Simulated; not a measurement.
# Simulated STM of Ta(210), part 2 of 4

Aim: Tersoff-Hamann images and vacuum spectra of Ta(210).

Plane-wave DFT, PBE-D3(BJ), built-in PAW (the session's first sound run).

So far, work function, upper face (eV): step 2 (relaxing the slab) 4.09.

### Step 3. Band densities for the images

This step: plane-wave DFT, PBE-D3(BJ), built-in PAW; Tersoff-Hamann images.

In the Tersoff-Hamann model the current follows the density of the states between the Fermi level and the bias, at the tip's place. That density is a faint tail, so the mesh is dense, empty bands are added and converged tightly, and narrow windows give the spectrum.

Input file input.yaml:

```yaml
crystal:
  lattice:
    - [3.31, 0.0, 0.0]
    - [0.0, 7.40138501, 0.0]
    - [0.0, 0.0, 25.8816620066]
  atoms:
    - { symbol: Ta, position: [0.5, 0.1, 0.3284178581] }
    - { symbol: Ta, position: [0.0, 0.8, 0.3570148817] }
    - { symbol: Ta, position: [0.5, 0.5, 0.3856119054] }
    - { symbol: Ta, position: [0.0, 0.2, 0.414208929] }
    - { symbol: Ta, position: [0.5, 0.8988853541, 0.4396197801] }
    - { symbol: Ta, position: [0.0, 0.6009791578, 0.4680047326] }
    - { symbol: Ta, position: [0.5, 0.2978865177, 0.4974640213] }
    - { symbol: Ta, position: [0.0, -0.0038723501, 0.5269484285] }
    - { symbol: Ta, position: [0.5, 0.698744792, 0.5546609496] }
    - { symbol: Ta, position: [0.0, 0.3953926741, 0.5813118515] }
    - { symbol: Ta, position: [0.5, 0.0887815719, 0.6112579908] }
    - { symbol: Ta, position: [0.0, 0.7897174427, 0.6378496604] }
    - { symbol: Ta, position: [0.5, 0.4955916838, 0.6574878318] }
kpoints:
  mp_grid: { grid: [18, 8, 1] }
hamiltonian:
  xc: pbe
  dispersion: d3bj
scf:
  occupations: { method: fermi_dirac, width: 0.05 }
  convergence: { dr2_threshold: 1.0e-09 }
  n_extra_bands: 26
efield:
  axis: 3
  dipole_correction: true
  ramp_position: 0.97
  ramp_width: 0.06
output:
  band_densities:
    - { e_range: [-0.2, 0] }
    - { e_range: [-0.7, 0] }
    - { e_range: [-1.5, 0] }
    - { e_range: [0, 0.2] }
    - { e_range: [0, 0.7] }
    - { e_range: [0, 1.5] }
    - { e_range: [-2.0, -1.8] }
    - { e_range: [-1.8, -1.6] }
    - { e_range: [-1.6, -1.4] }
    - { e_range: [-1.4, -1.2] }
    - { e_range: [-1.2, -1.0] }
    - { e_range: [-1.0, -0.8] }
    - { e_range: [-0.8, -0.6] }
    - { e_range: [-0.6, -0.4] }
    - { e_range: [-0.4, -0.2] }
    - { e_range: [0.2, 0.4] }
    - { e_range: [0.4, 0.6] }
    - { e_range: [0.6, 0.8] }
    - { e_range: [0.8, 1.0] }
    - { e_range: [1.0, 1.2] }
    - { e_range: [1.2, 1.4] }
    - { e_range: [1.4, 1.6] }
    - { e_range: [1.6, 1.8] }
    - { e_range: [1.8, 2.0] }
  band_residual_tolerance: 0.0001
  dos: { projected: true, e_range: [-5, 4] }
  write_potential: true
  write_density: true
  volumetric_format: npy
```

Started as:

```
$ dft run input.yaml --threads 4 --pin off --max-ram 6144MiB --backend cpu --events-out ev --progress --plain --runs-dir out
```

Numbers of over 12 decimals in the logs are rounded to 6 here.

Output:

```text
[...]
Crystal: 13 atoms, lattice volume = 634.064 Å³
Basis set: ecut = 420 eV, 12517 PW (Γ)
Bands: 111, of which v1, the nominal top of the filled ones, is band 85 counted from 1 (84 counted from 0)
Symmetry: 2 space group operations
[...]
k-points: 50 of 144 (time reversal used)
[...]
SCF iter   1: F=—  HF=-129117.608924 eV  |F-HF|=—  |Δ(HF+E_count)|=         —  Δρ=6.08e-3  dr2=4.50e0  ethr=1.77e-3  p=-0.019 e·Å  D=-5.33e-3 V/Å  ΔV_dip=0.14 eV  dr2_dipole=3.63e-2  V_vac-E_F(+/−)=4.54/4.40 eV  ⟨swp⟩=9.9  Hψ=26693  notcnv=0  defer=296
[...]
SCF iter  11: F=-129117.452380 eV  HF=-129117.452380 eV  |F-HF|=8.73e-11  |Δ(HF+E_count)|=  8.44e-10  Δρ=1.20e-7  dr2=1.83e-10  ethr=1.00e-12  p=-0.014 e·Å  D=-4.05e-3 V/Å  ΔV_dip=0.10 eV  dr2_dipole=1.35e-12  V_vac-E_F(+/−)=4.09/3.99 eV  ⟨swp⟩=20.9  Hψ=25078  notcnv=0
SCF 1 converged in 11 iterations: F = -129117.452380 eV  dr2 = 1.83e-10
[...]
SCF converged after 11 iterations
Free energy (F): -129117.452380 eV
[...]
Internal energy: -129117.307996 eV  (E = F + TS)
E sigma→0 (E₀):  -129117.380188 eV
Entropy (-TS):   -0.144384 eV (-11.106 meV/atom)
Fermi energy:    4.507923 eV
Dipole field:    D = -0.004054 V/Å  (p = -0.014204 e·Å, saw-weighted, corrected)
Work function:   Φ+ = 4.0929 eV   Φ− = 3.9880 eV
[...]
--- Band table (eV; the first three rows and the last of 50) ---
  k-point 0: bands = [... 81 lower, 4.4972, 4.6098, 4.7300, 4.7888, 4.8875, 4.9892, 5.0270, 5.0636, ... 22 higher]
  k-point 1: bands = [... 81 lower, 4.5606, 4.6252, 4.8132, 4.8434, 4.9087, 5.0181, 5.0668, 5.1282, ... 22 higher]
  k-point 2: bands = [... 81 lower, 4.5675, 4.8669, 4.9716, 5.0084, 5.0383, 5.1036, 5.1512, 5.2407, ... 22 higher]
  k-point 49: bands = [... 81 lower, 4.0176, 4.2548, 4.2796, 4.3032, 4.4595, 4.5799, 5.0068, 5.1925, ... 22 higher]
--- Band densities, each state counted as filled ---
  window                                       electrons  max residual (eV)  cut levels
  e_range: [-0.2, 0]                            3.708333             4.3e-6           0
  e_range: [-0.7, 0]                           13.083333             4.3e-6           0
  e_range: [-1.5, 0]                           29.875000             4.3e-6           0
  e_range: [0, 0.2]                             3.319444             1.7e-5           0
  e_range: [0, 0.7]                             9.166667             4.1e-5           0
  e_range: [0, 1.5]                            17.916667             4.5e-5           0
  e_range: [-2, -1.8]                           1.138889             2.6e-6           0
  e_range: [-1.8, -1.6]                         2.972222             2.7e-6           0
  e_range: [-1.6, -1.4]                         4.930556             2.8e-6           0
  e_range: [-1.4, -1.2]                         4.708333             2.8e-6           0
  e_range: [-1.2, -1]                           4.000000             2.8e-6           0
  e_range: [-1, -0.8]                           3.555556             2.8e-6           0
  e_range: [-0.8, -0.6]                         4.097222             2.8e-6           0
  e_range: [-0.6, -0.4]                         3.791667             2.8e-6           0
  e_range: [-0.4, -0.2]                         3.486111             2.8e-6           0
  e_range: [0.2, 0.4]                           2.375000             3.4e-5           0
  e_range: [0.4, 0.6]                           2.236111             4.1e-5           0
  e_range: [0.6, 0.8]                           2.763889             4.1e-5           0
  e_range: [0.8, 1]                             1.805556             3.3e-5           0
  e_range: [1, 1.2]                             2.277778             4.5e-5           0
  e_range: [1.2, 1.4]                           2.222222             3.5e-5           0
  e_range: [1.4, 1.6]                           2.097222             3.4e-5           0
  e_range: [1.6, 1.8]                           2.305556             3.4e-5           0
  e_range: [1.8, 2]                             2.555556             3.5e-5           0
```

Wall time 88 s (4 threads of Intel Xeon 6975P-C (Granite Rapids), shared host); peak memory 4.2 GiB.

Reading the cycles: dr2 is the Hartree energy of the density residual (eV), the measure of convergence; HF is the Harris–Foulkes estimate of the energy, which meets the free energy F at convergence.

This step gave:

| Quantity | Value |
| --- | --- |
| energy at zero smearing | -129117.3802 eV |
| work function, upper face | 4.093 eV |
| work function, lower face | 3.988 eV |
| dipole along the normal | -0.01420 e·Å |
| decay constant at -0.2 V | 1.049 Å⁻¹ |
| decay constant at -0.7 V | 1.071 Å⁻¹ |
| decay constant at -1.5 V | 1.104 Å⁻¹ |
| decay constant at +0.2 V | 1.056 Å⁻¹ |
| decay constant at +0.7 V | 1.000 Å⁻¹ |
| decay constant at +1.5 V | 0.9273 Å⁻¹ |
| step between the vacuum levels | 0.1049 eV |

Tip height over the top atom over a1 and a2. Constant current at the density 5.199e-05 e/Å^3, sample bias +0.2 V.

Ten even steps from '_' (2.97 Å) to '@' (3.79 Å):
```
____________..........................__________
..................::::::::::::::................
::::::::::::::::::::::------::::::::::::::::::::
------------------------------------------------
================================================
********++++++++++++++++++++++++++++++++++******
##########******************************########
%%%%%%######################################%%%%
%%%%%%%%%%%%%%%%%%%%%%%%%%%%%%%%%%%%%%%%%%%%%%%%
@@@@@@@@@@@@@@@@%%%%%%%%%%%%%%%%%%@@@@@@@@@@@@@@
@@@@@@@@@@@@@@@@@@@@@@@@@@@@@@@@@@@@@@@@@@@@@@@@
@@@@@@@@@@@@@@@@@@@@@@@@@@@@@@@@@@@@@@@@@@@@@@@@
@@@@@@@@@@@@@@@@@@@@@@@@@@@@@@@@@@@@@@@@@@@@@@@@
@@@@@@@@@@@@@@@@@@@@@@@@@@@@@@@@@@@@@@@@@@@@@@@@
@@@@@@@@@@@@@@@@@@@@%%%%%%%%%%@@@@@@@@@@@@@@@@@@
%%%%%%%%%%%%%%%%%%%%%%%%%%%%%%%%%%%%%%%%%%%%%%%%
################################################
************************************************
================================================
------------------------------------------------
....::::::::::::::::::::::::::::::::::::::::::..
________..................................______
________________________________________________
________________________________________________
________________________________________________
```
Columns: a1 from 0 to 0.958; rows upwards: a2 from 0 to 0.96.

Tip height over the top atom over a1 and a2. Constant current at the density 6.874e-04 e/Å^3, sample bias +1.5 V.

Ten even steps from '0' (2.74 Å) to '9' (3.84 Å):
```
000000000000000000000000
111111111111111111111111
222222222222222222222222
333333333333333333333333
555555555555555555555555
666666666666666666666666
777777777777777777777777
888888888888888888888888
888888888888888888888888
999999999999999999999999
999999999999999999999999
999999999999999999999999
999999999999999999999999
999999999999999999999999
999999999999999999999999
888888888888888888888888
777888888888888888888877
666667777777777777776666
555555555555555555555555
444444444444444444444444
222222233333333333222222
111111111122222111111111
000000000111111100000000
000000000000000000000000
000000000000000000000000
```
Columns: a1 from 0 to 0.958; rows upwards: a2 from 0 to 0.96.

Tip height over the top atom over a1 and a2. Constant current at the density 1.633e-04 e/Å^3, sample bias -0.7 V.

Values in Å, 12 rows by 16 columns, each cell a mean:
```
3.27 3.27 3.27 3.28 3.28 3.28 3.28 3.29 3.29 3.29 3.28 3.28 3.28 3.28 3.27 3.27
3.40 3.40 3.40 3.40 3.40 3.40 3.40 3.40 3.40 3.40 3.40 3.40 3.40 3.40 3.40 3.40
3.54 3.54 3.53 3.53 3.52 3.52 3.51 3.51 3.51 3.51 3.52 3.52 3.53 3.53 3.53 3.54
3.65 3.64 3.64 3.63 3.62 3.62 3.61 3.60 3.60 3.60 3.61 3.62 3.63 3.63 3.64 3.65
3.72 3.71 3.71 3.70 3.69 3.68 3.67 3.67 3.67 3.67 3.68 3.69 3.70 3.70 3.71 3.72
3.73 3.73 3.73 3.72 3.71 3.71 3.70 3.69 3.69 3.70 3.70 3.71 3.72 3.72 3.73 3.73
3.68 3.68 3.68 3.67 3.67 3.67 3.66 3.66 3.66 3.66 3.66 3.67 3.67 3.67 3.68 3.68
3.56 3.56 3.56 3.56 3.56 3.56 3.56 3.55 3.55 3.55 3.56 3.56 3.56 3.56 3.56 3.56
3.39 3.39 3.39 3.39 3.39 3.39 3.39 3.39 3.39 3.39 3.39 3.39 3.39 3.39 3.39 3.39
3.23 3.23 3.23 3.23 3.23 3.23 3.23 3.23 3.23 3.23 3.23 3.23 3.23 3.23 3.23 3.23
3.14 3.14 3.14 3.14 3.15 3.15 3.15 3.15 3.15 3.15 3.15 3.15 3.15 3.14 3.14 3.14
3.17 3.17 3.17 3.17 3.18 3.18 3.18 3.18 3.18 3.18 3.18 3.18 3.17 3.17 3.17 3.17
```
Columns: a1 from 0 to 0.958; rows upwards: a2 from 0 to 0.96.

Tip height over the top atom over a1 and a2. Constant current at the density 2.378e-04 e/Å^3, sample bias -1.5 V.

Ten even steps from '_' (3.17 Å) to '@' (3.72 Å):
```
::::::::::::::::::::::::::::::::::::::::::::::::
------------------------------------------------
================================================
++++++++++++++++++++++++++++++++++++++++++++++++
************************************************
################################################
%%%%%%%%%%%%%%%%%%%%##########%%%%%%%%%%%%%%%%%%
@@@@@@@@%%%%%%%%%%%%%%%%%%%%%%%%%%%%%%%%%%@@@@@@
@@@@@@@@@@@@@@@@@@@@%%%%%%%%%%@@@@@@@@@@@@@@@@@@
@@@@@@@@@@@@@@@@@@@@@@@@@@@@@@@@@@@@@@@@@@@@@@@@
@@@@@@@@@@@@@@@@@@@@@@@@@@@@@@@@@@@@@@@@@@@@@@@@
@@@@@@@@@@@@@@@@@@@@@@@@@@@@@@@@@@@@@@@@@@@@@@@@
@@@@@@@@@@@@@@%%%%%%%%%%%%%%%%%%%%%%@@@@@@@@@@@@
%%%%%%%%%%%%%%%%%%%%%%%%%%%%%%%%%%%%%%%%%%%%%%%%
################################################
************************************************
++++++++++==============================++++++++
------------------------------------------------
::::::::::::::::::::::::::::::::::::::::::::::::
................................................
________________________________________________
________________________________________________
________________________________________________
________________________________________________
................................................
```
Columns: a1 from 0 to 0.958; rows upwards: a2 from 0 to 0.96.

Density over a1 and a2. Constant height 3.5 Å over the top atom, sample bias -0.7 V.

Ten even steps from '0' (0.81 × 1e-4 e/Å³) to '9' (2.76 × 1e-4 e/Å³):
```
000000000000000000000000
111111111111111111111111
222222222222222222222222
333333333332223333333333
444443333333333333334444
555555444444444444455555
666666555555555555566666
777777766666666666777777
888888777777777777788888
999998888888888888889999
999999998888888889999999
999999999888888899999999
999999988888888888999999
888888887777777778888888
777776666666666666667777
555555555555555555555555
444444444444444444444444
222222222222222222222222
111111111111111111111111
000000000000000000000000
000000000000000000000000
000000000000000000000000
000000000000000000000000
000000000000000000000000
000000000000000000000000
```
Columns: a1 from 0 to 0.958; rows upwards: a2 from 0 to 0.96.

The local density of states 4 A over the top atom by energy, zero at the Fermi level; values in e/(Å³ eV):

| energy (eV) | mean over the cell | over Ta (atom 13) |
| --- | --- | --- |
| -1.90 | 1.8e-6 | 3.0e-6 |
| -1.70 | 5.7e-6 | 8.2e-6 |
| -1.50 | 9.5e-6 | 1.3e-5 |
| -1.30 | 1.6e-5 | 1.9e-5 |
| -1.10 | 2.4e-5 | 2.6e-5 |
| -0.90 | 3.5e-5 | 4.3e-5 |
| -0.70 | 5.7e-5 | 6.8e-5 |
| -0.50 | 6.2e-5 | 8.4e-5 |
| -0.30 | 8.6e-5 | 1.4e-4 |
| -0.10 | 1.1e-4 | 1.7e-4 |
| 0.10 | 9.1e-5 | 1.5e-4 |
| 0.30 | 1.0e-4 | 1.6e-4 |
| 0.50 | 1.4e-4 | 2.7e-4 |
| 0.70 | 1.9e-4 | 3.3e-4 |
| 0.90 | 9.8e-5 | 1.8e-4 |
| 1.10 | 2.7e-4 | 5.0e-4 |
| 1.30 | 2.9e-4 | 5.6e-4 |
| 1.50 | 4.3e-4 | 8.9e-4 |
| 1.70 | 4.5e-4 | 1.0e-3 |
| 1.90 | 4.1e-4 | 8.8e-4 |

States from -1.5 to 0 eV. Planar mean of the window's density against height over the top atom:

| height over the top atom (Å) | planar mean of the window's density (e/Å³) |
| --- | --- |
| 1.50 | 0.0152 |
| 1.75 | 0.00941 |
| 2.00 | 0.00572 |
| 2.25 | 0.00342 |
| 2.50 | 0.00203 |
| 2.75 | 0.00120 |
| 3.00 | 7.0e-4 |
| 3.25 | 4.1e-4 |
| 3.50 | 2.4e-4 |
| 3.75 | 1.4e-4 |
| 4.00 | 7.9e-5 |
| 4.25 | 4.6e-5 |
| 4.50 | 2.6e-5 |
| 4.75 | 1.5e-5 |
| 5.00 | 8.5e-6 |
| 5.25 | 4.8e-6 |
| 5.50 | 2.7e-6 |
| 5.75 | 1.6e-6 |
| 6.00 | 8.8e-7 |
| 6.25 | 5.0e-7 |
| 6.50 | 2.8e-7 |
| 6.75 | 1.6e-7 |
| 7.00 | 9.1e-8 |

Projected DOS per atom over height of the atomic layer and energy from the Fermi level. Layers: Ta Ta Ta Ta Ta Ta Ta Ta Ta Ta Ta Ta Ta from below.

Ten even steps from '0' (0.21 states/eV) to '9' (2.04 states/eV), each cell a mean:
```
3534543443442
3543432433344
4333222222343
6341212121345
7422111121448
7331101111436
7331111111435
9342121211336
8452234322546
9675456544677
9785656555868
7865555445776
8988989888898
4344343545435
2212121212122
2223222223223
4445444445444
1233433344332
1122223232212
0112332332110
0000011111000
0000000000000
```
Columns: height of the atomic layer (Å) from 8.5 to 17.0 (not evenly spaced); rows upwards: energy from the Fermi level (eV) from -4.97 to 3.43.

Band density in the cb plane at fractional x = 0.500, with atoms of Ta within 0.2 Å of it.

Ten steps, logarithmic in the rise over the least value, from '0' (0.00 × 1e-2 Å⁻³) to '9' (3.93 × 1e-2 Å⁻³), each cell a mean:
```
23455688765447988877655566788876653211000000
12345677765568888877666555677777654321000000
12344566655678887677777655567776654321000000
11234556666667788766678765666666654321100000
01234556676665677776668888655566654321100000
01234566777665566677788898655666655432100000
01123467788765555667888887555677655432100000
00123456788877665567777886556788665432100000
00123456679988765566766775568889876432100000
00112345689888765566666665679989986532100000
00112234799997666677666555678998886532100000
01112234677997666688766555567898776432100000
01122334567776666799876655566777655432100000
12234455666666677898987666666666544321000000
12345667766656677899887666777665433211000000
23456789876655667789876666887654332210000000
24567899987655666678766667998864332110000000
24578999998656666667766668989865432110000000
24578998997656766667665678899865543210000000
23467899876557876677655678899776543210000000
```
Columns run along c (16.0 Å, from fractional 0.23 to 0.85 of the cell), rows up along b (7.4 Å). Atoms in or near the plane, at fractional coordinates: Ta at (0.33, 0.10), Ta at (0.39, 0.50), Ta at (0.44, 0.90), Ta at (0.50, 0.30), Ta at (0.55, 0.70), Ta at (0.61, 0.09), Ta at (0.66, 0.50).

Band density in the cb plane at fractional x = 0.500, with atoms of Ta within 0.2 Å of it.

Ten steps, logarithmic in the rise over the least value, from '0' (0.00 Å⁻³) to '9' (0.15 Å⁻³), each cell a mean:
```
12346789875557888877766777788876543210000000
12345678765568888877777666677777654211000000
12345677765678888777777655567777654321000000
11235667666667898667778766666677654321000000
01234566776666677766668887655677654321000000
01234566777665666777778888655677654321000000
01123466788766666677788887556788754321100000
00123456789877776667777886567898655421100000
00123456789999876667766776678898875432100000
00112345789888876666666666789989986532100000
00112345799997766677666666789998986532100000
01122345788997666688767766677899875432100000
01223445666777666789887766666788754321000000
11234556666666677888987766666666554321000000
12345677766666778999876666776665543211000000
13456799876656677789866667887765432210000000
23467899987666777677766668998875432110000000
23568998998766777667766678989975432110000000
23568998998767776677666789989876532210000000
23456899876667876777666788899876543210000000
```
Columns run along c (16.0 Å, from fractional 0.23 to 0.85 of the cell), rows up along b (7.4 Å). Atoms in or near the plane, at fractional coordinates: Ta at (0.33, 0.10), Ta at (0.39, 0.50), Ta at (0.44, 0.90), Ta at (0.50, 0.30), Ta at (0.55, 0.70), Ta at (0.61, 0.09), Ta at (0.66, 0.50).

Band density in the cb plane at fractional x = 0.500, with atoms of Ta within 0.2 Å of it.

Ten steps, logarithmic in the rise over the least value, from '0' (0.00 Å⁻³) to '9' (0.28 Å⁻³), each cell a mean:
```
12356789876668999877777777788876643210000000
12346788777679989877777777777777654211000000
12345677777789998777777766777777654321000000
11345677667788898777778877776677654321000000
01234667777777788777779998776677654321000000
01234567777776777777788898776777765321000000
01234567788777777777789997667788765421000000
01123466789888877677788987677898765421100000
00123456789999877777777777778999976431100000
00123456899899877777777777789989986431100000
00123356899998777787777776789999986431000000
00123446788998766799877766678999875421000000
01123455677887766799998766677888754321000000
01234566677777778999998766677776643211000000
11345677777766778999977667777665543210000000
12356899887766778889976667887765432210000000
12457999998766777778876778999875432110000000
13468999998777777777777789999976432110000000
13468999997777877777777889999976543210000000
12457899987667887777767788999876543210000000
```
Columns run along c (16.0 Å, from fractional 0.23 to 0.85 of the cell), rows up along b (7.4 Å). Atoms in or near the plane, at fractional coordinates: Ta at (0.33, 0.10), Ta at (0.39, 0.50), Ta at (0.44, 0.90), Ta at (0.50, 0.30), Ta at (0.55, 0.70), Ta at (0.61, 0.09), Ta at (0.66, 0.50).

By hand: a state at energy E under a flat barrier decays with κ = 0.512 √(barrier in eV) Å⁻¹. For the window at +0.2 V the mean barrier is 4.09 − (+0.10) = 3.99 eV, so κ = 1.02 Å⁻¹ for states at the zone centre; the fit gives 1.06 Å⁻¹. It is larger, as for states with momentum along the surface, which decay faster.

Over the biases and setpoints the corrugation runs from 0.55 to 1.1 Å.

[end of part 2 of 4]

[Logs are printed without paths, hosts, clocks, repeated set-up lines and the standing remarks that a program may print on its own settings, such as how far it seeks lower states.]

[Hosts, paths, dates, database ids (printed as entryN), source tags and the programs' standing remarks are cut or masked in the printed files.]
